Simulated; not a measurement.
Entries from a set of simulations; values are calculated unless marked as measured.

```json
{"subject": "KTaSe3 (model cell, started as cubic perovskite with Ta in the octahedra): phonons and vibrational spectra", "lattice_ang": [[4.9989, 0.0, -0.0], [0.0, 4.9989, 0.0], [-0.0, 0.0, 4.9989]], "atoms": [["K", 1.0, 0.0, 1.0], ["Ta", 0.5, 0.5, 0.5], ["Se", 0.5, 0.5, 1.0], ["Se", 0.5, 0.0, 0.5], ["Se", 1.0, 0.5, 0.5]], "method": "DFT LDA, scalar-relativistic, plane waves, PAW; PAW set soft_1", "program": "unnamed code", "settings_of_one_run": "cutoff 420 eV, 8×8×8 k-mesh, 2×2×2 q-mesh, Methfessel-Paxton occupations, smearing width 0.2 eV, PAW set soft 1", "cost": "2 runs, 9.5 min in all on 4 threads of Arm Neoverse V1, shared host (the runs of this entry)", "notes": "The structure was built from a prototype and need not be the compound’s stable phase. The program’s warnings: vibrations at or below zero. With no gap, or one that is small against the smearing, the frequencies hang on the k mesh and the smearing, most of all near Kohn anomalies. Spin-orbit coupling is left out, which can matter for the heavy elements here. The PAW files were made for PBE and serve the other functionals too. The starting cell was built on a prototype and not taken from a measurement, so the phase need not exist. These are harmonic frequencies at zero temperature: anharmonic shifts, linewidths and thermal expansion are left out.", "results": {"space_group_within_0p01_a": "Pm-3m", "volume_per_atom": "25.0 Å³", "electronic_character": "no gap on this mesh", "highest_optical_mode_at_the_zone_centre_no_lo_to_term": "231 cm⁻¹", "lowest_optical_zone_centre_mode": "45.9 cm⁻¹", "lowest_mode_on_the_q_mesh_acoustic_modes_at_gamma_apart": "-127 cm⁻¹", "highest_frequency_on_the_path_or_at_a_solved_wavevector": "303 cm⁻¹", "imaginary_modes_on_the_2x2x2_q_mesh": "yes"}}
```

[Logs are printed without paths, hosts, clocks, repeated set-up lines and the standing remarks that a program may print on its own settings, such as how far it seeks lower states.]

[Hosts, paths, dates, database ids (printed as entryN), source tags and the programs' standing remarks are cut or masked in the printed files.]
